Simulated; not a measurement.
# Sensitivity of the G0W0 gap of PtSe2 (1T monolayer)

Aim: change settings of a G0W0 run on PtSe2 (1T monolayer) and see what moves.

Main program and level: unnamed code; G0W0 on PBEsol, plane waves, PAW; PAW set soft_1.

In doubt: GW ran without a cut-off Coulomb interaction for the vacuum (step 5), so the values of those runs are not to be relied on.

**1. The starting structure**

The cell holds 3 atoms: 1 Pt and 2 Se. Cell: a = 3.703 Å, b = 3.703 Å, c = 28.400 Å, α = 90.0°, β = 90.0°, γ = 120.0°. Vacuum lies along c.

The structure was relaxed with PBEsol. The runs that relaxed it are not among those shown. Spin-orbit coupling is left out unless a step names it. The Coulomb interaction is cut off across the vacuum.

**2. The base run: 6×6×1 mesh, 410 empty bands, screening to 66 eV, PAW set soft_1 files**

G0W0 replaces the xc potential by the self-energy, built once from these orbitals. Only a window of levels is corrected, while the sums run over the empty bands that the input names. This step takes PAW set soft_1 files.

The input, input.yaml:

```yaml
crystal:
  lattice:
    - [3.7031659121, 0.0, 0.0]
    - [-1.851582956, 3.2070357543, 0.0]
    - [0.0, 0.0, 28.4]
  atoms:
    - { symbol: Pt, position: [0.0, 0.0, 0.5] }
    - { symbol: Se, position: [0.3333333333, 0.6666666667, 0.5454944555] }
    - { symbol: Se, position: [0.6666666667, 0.3333333333, 0.4545055445] }
  periodic: [true, true, false]
kpoints:
  mp_grid: { grid: [6, 6, 1] }
hamiltonian:
  xc: pbesol
  pseudopotentials: { kind: paw, paw: { folder: soft_1 }, xc_functional: pbe }
scf:
  occupations: { method: fixed }
gw:
  n_empty_bands: 410
  ecut_chi: 66.0
  qp_bands: [v2, c2]
  qp_kpoints: band_edges
  screening: { model: contour_deformation }
```

Run with:

```console
dft run input.yaml --threads 3 --pin off --max-ram 92160MiB --backend cuda --events-out ev --progress --plain --runs-dir out --devices 1 --max-vram 13GiB
```

Numbers of over 12 decimals in the logs are rounded to 6 here.

The log of the run:

```text
GPUs: using 1 of 1 available (devices: 1).
Engine: dft, x86_64-unknown-linux-gnu
Pseudopotentials: kind: paw
Pseudopotential: Pt, paw, valence charge 18, recommended cutoff 420 eV (normal), soft_1/Pt.paw
Pseudopotential: Se, paw, valence charge 16, recommended cutoff 420 eV (normal), soft_1/Se.paw
Functional definition: PBEsol
  exchange = pbesol_x
  correlation = pbesol_c
device memory: the entry about to start is reckoned to put 3.0 GiB on a device that reports 32.4 GiB free (of which the cap on the GPU budget leaves the run 13.0 GiB)
GPU FFT provider: cuFFT
GPU libraries: cuBLAS 13.8.2, cuFFT 12.4.0, cuSOLVER 12.3.4
Crystal: 3 atoms, lattice volume = 337.284 Å³
Basis set: ecut = 420 eV, 6635 PW (Γ)
Bands: 30, of which v1, the nominal top of the filled ones, is band 25 counted from 1 (24 counted from 0)
Symmetry: 12 space group operations
Space group: P-3m1 (ITA 164), of the structure as read, at distance tolerance 7.0e-5 Å
k-points: 7 of 36
Non-local potential: Pt, projectors of the file, l = 0: 3, l = 1: 2, l = 2: 2, l = 3: 1
Non-local potential: Se, projectors of the file, l = 0: 2, l = 1: 2, l = 2: 3, l = 3: 1
PAW form: soft (Blöchl's): semilocal exchange-correlation on the pseudo side does not see the compensation charge
PAW frozen core: Pt, regenerated for the run's functional, and the local potential with it (the file was generated under x = pbe(κ = 0.804, μ = 0.219515), c = pbe(β = 0.066725))
PAW frozen core: Se, regenerated for the run's functional, and the local potential with it (the file was generated under x = pbe(κ = 0.804, μ = 0.219515), c = pbe(β = 0.066725))
PAW one-centre angular grid: Pt, 590 points (default); XC on 64 Gauss nodes
PAW one-centre angular grid: Se, 590 points (default); XC on 64 Gauss nodes
Initial density: superposition of atomic densities (neutral atoms: chi_scale 0, normalization atom)
Initial wavefunctions: pseudopotential atomic-orbital guess
GPU buffer pool allocated for 120000 grid points (all kernels)
GPU transforms: local potential and band sums: pruned to the plane-wave sphere, on 25×25×192
Functional: x = pbesol(κ = 0.804, μ = 0.123457), c = pbesol(β = 0.046)
SCF iter   1: F=—  HF=-23235.813935 eV  |F-HF|=—  |Δ(HF+E_count)|=         —  Δρ=3.51e-2  dr2=4.48e0  ethr=3.10e-3  ⟨swp⟩=6.6  Hψ=896  notcnv=0  defer=20
preconditioner: auto → Resta (q_TF=auto, 1.985 Å⁻¹)  ε∞=2.0  [insulator: Δε(μ)=1.868 eV  Ē_g=9.501 eV  n_scr=34 (ndim 8)  ℏωp=9.5 eV  f_vac=0.778  ε∞_Penn≈2.0  vacuum switching on, ρ_ref=6.5e-3 e/Å³]
SCF iter   2: F=—  HF=-23235.520393 eV  |F-HF|=—  |Δ(HF+E_count)|=   2.94e-1  Δρ=2.10e-2  dr2=3.00e0  ethr=3.10e-3  ⟨swp⟩=4.4  Hψ=568  notcnv=0  defer=21
[...]
E_aug_tail   = 0.000393  (compensation charges beyond the density's cutoff)
  E_ewald      = 49572.845979
  E_core_change = 2.303935  (= ΣΔE_core)
  E_smearing   = -0.000000  (= −TS)
  E_closure    = -0.000000  (closes the sum)
  Σ components = -23234.921715   (vs F -23234.921715, Δ=0.00e0)
--- Band table (eV; the first three rows and the last of 7) ---
  k-point 0: bands = [... 21 lower, -6.9665, -6.3554, -5.7515, -5.7515, -2.6584, -2.6584, -1.1025 (-1.1027°), -0.5075, ... 1 higher]
  k-point 1: bands = [... 21 lower, -7.7210, -5.9572, -5.8962, -5.8250, -4.0596, -3.0003, -0.2751 (-0.2766°), 0.0146, ... 1 higher]
  k-point 2: bands = [... 21 lower, -8.0813, -7.1383, -6.6316, -6.2995, -3.8926, -3.0426, -0.7548, 0.8604, ... 1 higher]
  k-point 6: bands = [... 21 lower, -8.3513, -8.0511, -6.7271, -6.7271, -3.8997, -3.8997, 0.4754, 2.5006, ... 1 higher]
  ° read free of the cell's end (the report's vacuum.weakly_bound_levels)
--- G₀W₀: contour deformation, 7 samples at zero and on the imaginary axis and 1 off it, 36 q-points, 410 empty bands' worth ---
  eigenvalues of the whole cell's RPA ε∞ on this k-mesh (on a slab, of 1 + 4πα/V) = 1.1632, 4.3065, 4.3065; static W/v taken at q = 0 is 0.451998
  bands read: the sum over 435 bands ends inside a degenerate multiplet in 1 slot, whose members it reads at an even weight; the widest, k=6: bands 435 to 436 (counted from 1) at 1/2 each
  gw.qp_kpoints: band_edges: 6 of 7 stored k-points solved, in 1 pass; an edge of the gap read off the rows below is read off those points alone
    valence top: of the k-points left out ik 3 came nearest to being solved in a further pass, in band 25 (counted from 1, as in the quasiparticle table): it holds the edge there only if its correction is more favourable than any solved in that band by at least 1.420 eV; those differ by 0.070 eV
    conduction bottom: of the k-points left out ik 3 came nearest to being solved in a further pass, in band 26 (counted from 1, as in the quasiparticle table): it holds the edge there only if its correction is more favourable than any solved in that band by at least 0.799 eV; those differ by 0.050 eV
    ik  band        ε_KS         Σx   Σc(E_QP)       V_xc       Z   E_QP_lin       E_QP  E_QP is
     0    24     -5.7515   -17.7526     1.2995   -16.2535  0.7146    -5.9526    -5.9511  root
     0    25     -5.7515   -17.7526     1.2995   -16.2535  0.7146    -5.9526    -5.9511  root
     0    26     -2.6584   -17.0428    -3.0316   -20.7367  0.6748    -1.9729    -1.9961  root
     0    27     -2.6584   -17.0428    -3.0316   -20.7367  0.6748    -1.9729    -1.9961  root
     1    24     -5.8962   -18.7679     1.8315   -16.6665  0.7065    -6.1692    -6.1662  root
     1    25     -5.8250   -19.5895     1.7240   -17.6608  0.7144    -6.0312    -6.0297  root
     1    26     -4.0596   -16.0531    -2.4996   -19.1796  0.7228    -3.4164    -3.4327  root
     1    27     -3.0003   -16.3437    -3.0539   -20.0554  0.6913    -2.3059    -2.3425  root
[...]
6    24     -6.7271   -25.1849     3.4240   -21.5291  0.6891    -6.9617    -6.9590  root
     6    25     -6.7271   -25.1849     3.4240   -21.5291  0.6891    -6.9617    -6.9590  root
     6    26     -3.8997   -15.7059    -2.9081   -19.2546  0.7114    -3.2399    -3.2590  root
     6    27     -3.8997   -15.7059    -2.9081   -19.2546  0.7114    -3.2399    -3.2590  root
[key lines of the parts left out:]
SCF converged after 8 iterations
Free energy (F): -23234.921715 eV
Fermi energy:    -5.751531 eV
```

Elapsed: 42 s, on 1 × NVIDIA H100 80GB HBM3 (shared by 6 runs) with 3 threads of AMD EPYC 7R13 (Zen 3), shared host; peak memory 1.7 GiB; 71 s of CPU time.

The column dr2 measures how far the density is from self-consistency, as an energy; F and HF (Harris–Foulkes) agree once it is small.

Numbers from this step:

```
bands summed                                 : 435
plane waves in the screening matrix          : 439
q-points in the mesh                         : 36
G0W0 gap on the mesh                         : 2.518 eV
k of the valence top                         : 0, 0, 0
k of the conduction bottom                   : 0, 0.1667, 0
starting gap on the mesh                     : 1.692 eV
Z at the valence top                         : 0.7146
Z at the conduction bottom                   : 0.7228
least direct G0W0 gap on the computed points : 2.597 eV
```

The gap on the mesh goes from 1.69 eV to 2.52 eV, a correction of +0.83 eV. Between the two edge states, bare exchange in place of the xc potential would open the gap by 4.63 eV, and correlation takes back 3.80 eV.

**3. Variant: frequency model**

Changes to input.yaml since step 2:

```diff
@@ -22,2 +22,2 @@
   qp_kpoints: band_edges
-  screening: { model: contour_deformation }
+  screening: { model: godby_needs }
```

The log of the run:

```text
GPUs: using 1 of 1 available (devices: 1).
[...]
GPU FFT provider: cuFFT
GPU libraries: cuBLAS 13.8.2, cuFFT 12.4.0, cuSOLVER 12.3.4
Crystal: 3 atoms, lattice volume = 337.284 Å³
Basis set: ecut = 420 eV, 6635 PW (Γ)
Bands: 30, of which v1, the nominal top of the filled ones, is band 25 counted from 1 (24 counted from 0)
[... 1 set-up line as in the run before ...]
[...]
k-points: 7 of 36
[...]
GPU buffer pool allocated for 120000 grid points (all kernels)
[...]
SCF iter   1: F=—  HF=-23235.813935 eV  |F-HF|=—  |Δ(HF+E_count)|=         —  Δρ=3.51e-2  dr2=4.48e0  ethr=3.10e-3  ⟨swp⟩=6.6  Hψ=896  notcnv=0  defer=20
[...]
SCF iter   8: F=-23234.921715 eV  HF=-23234.921715 eV  |F-HF|=6.05e-8  |Δ(HF+E_count)|=   4.93e-7  Δρ=4.88e-6  dr2=5.33e-8  ethr=2.00e-10  ⟨swp⟩=20.1  Hψ=1325  notcnv=0
SCF 1 converged in 8 iterations: F = -23234.921715 eV  dr2 = 5.33e-8
[...]
0    24     -5.7515   -17.7526     1.2550   -16.2535  0.7830    -5.9959    -5.9956  root
     0    25     -5.7515   -17.7526     1.2550   -16.2535  0.7830    -5.9959    -5.9956  root
     0    26     -2.6584   -17.0428    -2.8225   -20.7367  0.7787    -1.7844    -1.7870  root
     0    27     -2.6584   -17.0428    -2.8225   -20.7367  0.7787    -1.7844    -1.7870  root
     1    24     -5.8962   -18.7679     1.7790   -16.6665  0.7836    -6.2194    -6.2186  root
     1    25     -5.8250   -19.5895     1.6911   -17.6608  0.7840    -6.0629    -6.0626  root
     1    26     -4.0596   -16.0531    -2.4224   -19.1796  0.7929    -3.3526    -3.3556  root
     1    27     -3.0003   -16.3437    -2.8758   -20.0554  0.7859    -2.1559    -2.1644  root
[...]
6    24     -6.7271   -25.1849     3.3910   -21.5291  0.7806    -6.9926    -6.9919  root
     6    25     -6.7271   -25.1849     3.3910   -21.5291  0.7806    -6.9926    -6.9919  root
     6    26     -3.8997   -15.7059    -2.8109   -19.2546  0.7887    -3.1560    -3.1618  root
     6    27     -3.8997   -15.7059    -2.8109   -19.2546  0.7887    -3.1560    -3.1618  root
[key lines of the parts left out:]
SCF converged after 8 iterations
Free energy (F): -23234.921715 eV
Fermi energy:    -5.751531 eV
```

It took 23 s on 1 × NVIDIA H100 80GB HBM3 (shared by 6 runs) with 3 threads; peak memory 2.1 GiB; 42 s of CPU time.

The G0W0 gap on the mesh is 2.640 eV.

Against the base:

| setting | base | variant |
| --- | --- | --- |
| frequency model | contour deformation | plasmon pole |

| quantity | variant | base |
| --- | --- | --- |
| starting gap on the mesh | 1.692 | 1.692 |
| G0W0 gap on the mesh | 2.640 | 2.518 |
| least direct G0W0 gap on the computed points | 2.707 | 2.597 |
| Z at the valence top | 0.783 | 0.715 |
| Z at the conduction bottom | 0.793 | 0.723 |

**4. Variant: taller cell**

The cell differs from the one that the last finished run ended in (c 28.400 → 40.400 Å).

input.yaml, the sections that differ from step 3:

```yaml
crystal:
  lattice:
    - [3.7031659121, 0.0, 0.0]
    - [-1.851582956, 3.2070357543, 0.0]
    - [0.0, 0.0, 40.4]
  atoms:
    - { symbol: Pt, position: [0.0, 0.0, 0.5] }
    - { symbol: Se, position: [0.3333333333, 0.6666666667, 0.5319812509] }
    - { symbol: Se, position: [0.6666666667, 0.3333333333, 0.4680187491] }
  periodic: [true, true, false]
gw:
  n_empty_bands: 584
  ecut_chi: 66.0
  qp_bands: [v2, c2]
  qp_kpoints: band_edges
  screening: { model: contour_deformation }
# kpoints, hamiltonian, scf: as in step 3
```

The log of the run:

```text
GPUs: using 1 of 1 available (devices: 1).
[...]
GPU FFT provider: cuFFT
GPU libraries: cuBLAS 13.8.2, cuFFT 12.4.0, cuSOLVER 12.3.4
Crystal: 3 atoms, lattice volume = 479.798 Å³
Basis set: ecut = 420 eV, 9375 PW (Γ)
Bands: 30, of which v1, the nominal top of the filled ones, is band 25 counted from 1 (24 counted from 0)
[... 1 set-up line as in the run before ...]
[...]
k-points: 7 of 36
[...]
GPU buffer pool allocated for 180000 grid points (all kernels)
[...]
SCF iter   1: F=—  HF=-23235.817416 eV  |F-HF|=—  |Δ(HF+E_count)|=         —  Δρ=2.94e-2  dr2=4.48e0  ethr=3.10e-3  ⟨swp⟩=6.3  Hψ=906  notcnv=0  defer=21
[...]
SCF iter   8: F=-23234.921725 eV  HF=-23234.921725 eV  |F-HF|=1.61e-8  |Δ(HF+E_count)|=   2.23e-7  Δρ=1.35e-6  dr2=1.27e-8  ethr=2.00e-10  ⟨swp⟩=22.1  Hψ=1271  notcnv=0
SCF 1 converged in 8 iterations: F = -23234.921725 eV  dr2 = 1.27e-8
[...]
0    24     -5.7516   -17.7527     1.2975   -16.2536  0.7145    -5.9547    -5.9532  root
     0    25     -5.7516   -17.7527     1.2975   -16.2536  0.7145    -5.9547    -5.9532  root
     0    26     -2.6584   -17.0430    -3.0334   -20.7368  0.6748    -1.9750    -1.9980  root
     0    27     -2.6584   -17.0430    -3.0334   -20.7368  0.6748    -1.9750    -1.9980  root
     1    24     -5.8962   -18.7699     1.8299   -16.6682  0.7065    -6.1711    -6.1680  root
     1    25     -5.8250   -19.5897     1.7220   -17.6609  0.7144    -6.0333    -6.0317  root
     1    26     -4.0596   -16.0533    -2.5012   -19.1797  0.7228    -3.4181    -3.4344  root
     1    27     -3.0004   -16.3438    -3.0557   -20.0555  0.6913    -2.3079    -2.3443  root
[...]
6    24     -6.7271   -25.1851     3.4221   -21.5292  0.6891    -6.9636    -6.9608  root
     6    25     -6.7271   -25.1851     3.4221   -21.5292  0.6891    -6.9636    -6.9608  root
     6    26     -3.8997   -15.7060    -2.9099   -19.2548  0.7114    -3.2417    -3.2607  root
     6    27     -3.8997   -15.7060    -2.9099   -19.2548  0.7114    -3.2417    -3.2607  root
[key lines of the parts left out:]
SCF converged after 8 iterations
Free energy (F): -23234.921725 eV
Fermi energy:    -5.751565 eV
```

Run time: 51 s. Hardware: 1 × NVIDIA H100 80GB HBM3 (shared by 6 runs) with 3 threads; peak memory 2.4 GiB; 77 s of CPU time.

The G0W0 gap on the mesh is 2.519 eV.

Against the base:

| setting | base | variant |
| --- | --- | --- |
| empty bands | 410 | 584 |
| cell height (Å) | 28.4 | 40.4 |

| quantity | variant | base |
| --- | --- | --- |
| starting gap on the mesh | 1.692 | 1.692 |
| G0W0 gap on the mesh | 2.519 | 2.518 |
| least direct G0W0 gap on the computed points | 2.597 | 2.597 |
| Z at the valence top | 0.715 | 0.715 |
| Z at the conduction bottom | 0.723 | 0.723 |

**5. Variant: repeated sheets, Coulomb interaction not cut**

The cell differs from the one that the last finished run ended in (c 40.400 → 14.600 Å).

input.yaml, the sections that differ from step 4:

```yaml
crystal:
  lattice:
    - [3.7031659121, 0.0, 0.0]
    - [-1.851582956, 3.2070357543, 0.0]
    - [0.0, 0.0, 14.6]
  atoms:
    - { symbol: Pt, position: [0.0, 0.0, 0.5] }
    - { symbol: Se, position: [0.3333333333, 0.6666666667, 0.5884960642] }
    - { symbol: Se, position: [0.6666666667, 0.3333333333, 0.4115039358] }
  periodic: [true, true, true]
gw:
  n_empty_bands: 211
  ecut_chi: 66.0
  qp_bands: [v2, c2]
  qp_kpoints: band_edges
  screening: { model: contour_deformation }
# kpoints, hamiltonian, scf: as in step 4
```

The log of the run:

```text
GPUs: using 1 of 1 available (devices: 1).
[...]
GPU FFT provider: cuFFT
GPU libraries: cuBLAS 13.8.2, cuFFT 12.4.0, cuSOLVER 12.3.4
Crystal: 3 atoms, lattice volume = 173.392 Å³
Basis set: ecut = 420 eV, 3409 PW (Γ)
Bands: 30, of which v1, the nominal top of the filled ones, is band 25 counted from 1 (24 counted from 0)
[... 1 set-up line as in the run before ...]
[...]
k-points: 7 of 36
[...]
GPU buffer pool allocated for 62500 grid points (all kernels)
[...]
SCF iter   1: F=—  HF=-23235.806166 eV  |F-HF|=—  |Δ(HF+E_count)|=         —  Δρ=4.87e-2  dr2=4.44e0  ethr=3.10e-3  ⟨swp⟩=5.0  Hψ=757  notcnv=0  defer=19
[...]
SCF iter   8: F=-23234.921698 eV  HF=-23234.921698 eV  |F-HF|=6.52e-9  |Δ(HF+E_count)|=   1.32e-6  Δρ=4.59e-6  dr2=5.65e-8  ethr=2.00e-10  ⟨swp⟩=10.6  Hψ=1011  notcnv=0
SCF 1 converged in 8 iterations: F = -23234.921698 eV  dr2 = 5.65e-8
[...]
0    24      0.3870   -17.7819     1.4004   -16.2536  0.7195     0.2586     0.2591  root
     0    25      0.3870   -17.7819     1.4004   -16.2536  0.7195     0.2586     0.2591  root
     0    26      3.4802   -17.0165    -3.0726   -20.7367  0.6791     4.1470     4.1278  root
     0    27      3.4802   -17.0165    -3.0726   -20.7367  0.6791     4.1470     4.1278  root
     1    24      0.2424   -18.7879     1.9249   -16.6658  0.7110     0.0437     0.0451  root
     1    25      0.3135   -19.6129     1.8225   -17.6609  0.7193     0.1835     0.1841  root
     1    26      2.0790   -16.0410    -2.5322   -19.1798  0.7278     2.6988     2.6856  root
     1    27      3.1382   -16.3212    -3.0928   -20.0555  0.6958     3.8123     3.7798  root
[...]
6    24     -0.5885   -25.2005     3.5201   -21.5291  0.6935    -0.7408    -0.7398  root
     6    25     -0.5885   -25.2005     3.5201   -21.5291  0.6935    -0.7408    -0.7398  root
     6    26      2.2389   -15.6855    -2.9488   -19.2546  0.7161     2.8751     2.8593  root
     6    27      2.2389   -15.6855    -2.9488   -19.2546  0.7161     2.8751     2.8593  root
[key lines of the parts left out:]
SCF converged after 8 iterations
Free energy (F): -23234.921698 eV
Fermi energy:    0.387003 eV
```

It took 16 s on 1 × NVIDIA H100 80GB HBM3 (shared by 6 runs) with 3 threads; peak memory 1.2 GiB; 21 s of CPU time.

Against the base:

| setting | base | variant |
| --- | --- | --- |
| empty bands | 410 | 211 |
| cell height (Å) | 28.4 | 14.6 |
| Coulomb cut-off | across the vacuum | none |

| quantity | variant | base |
| --- | --- | --- |
| starting gap on the mesh | 1.692 | 1.692 |
| G0W0 gap on the mesh | 2.427 | 2.518 |
| least direct G0W0 gap on the computed points | 2.502 | 2.597 |
| Z at the valence top | 0.719 | 0.715 |
| Z at the conduction bottom | 0.728 | 0.723 |

**6. Summary of results**

```yaml
base: 2.52 eV, 42 s
frequency_model: 2.64 eV, 23 s
taller_cell: 2.52 eV, 51 s
repeated_sheets_coulomb_interaction_not_cut: 2.43 eV, 16 s
```

**Reading.** Frequency model: the gap moves by +0.12 eV. Taller cell: the gap moves by +0.0004 eV. The variant differs from the base in empty bands and cell height together, so the change can't be laid to one of them. Repeated sheets, Coulomb interaction not cut: the gap moves by −0.09 eV and the time by a factor of 0.37; such settings are too crude to quote. The variant differs from the base in empty bands, cell height and Coulomb cut-off together, so the change can't be laid to one of them. All runs here use a coarse mesh and modest cutoffs; they test settings and are not final values. The mesh in the plane is coarse for a sheet; gap and any exciton binding can still move on denser ones. The runs have no spin polarisation. For a closed low-spin shell that is the natural state; where a d or f shell is open it is a constraint, and the gap is then not the crystal's own. With d states at the gap, one-shot GW leans hard on its start. The many-body steps are scalar-relativistic: spin-orbit coupling is not in them.

[Paths, hosts, dates, memory and timing lines, banners, echoed tables and standing remarks are left out of the program output.]

[Logs are printed without paths, hosts, clocks, repeated set-up lines and the standing remarks that a program may print on its own settings, such as how far it seeks lower states.]

[Runs of the session that timed out or met a known fault of the program may be left out.]

[Cells called generated may have been cut or substituted from an entry of the Crystallography Open Database or the Materials Project.]

[Hosts, paths, dates, database ids (printed as entryN), source tags and the programs' standing remarks are cut or masked in the printed files.]
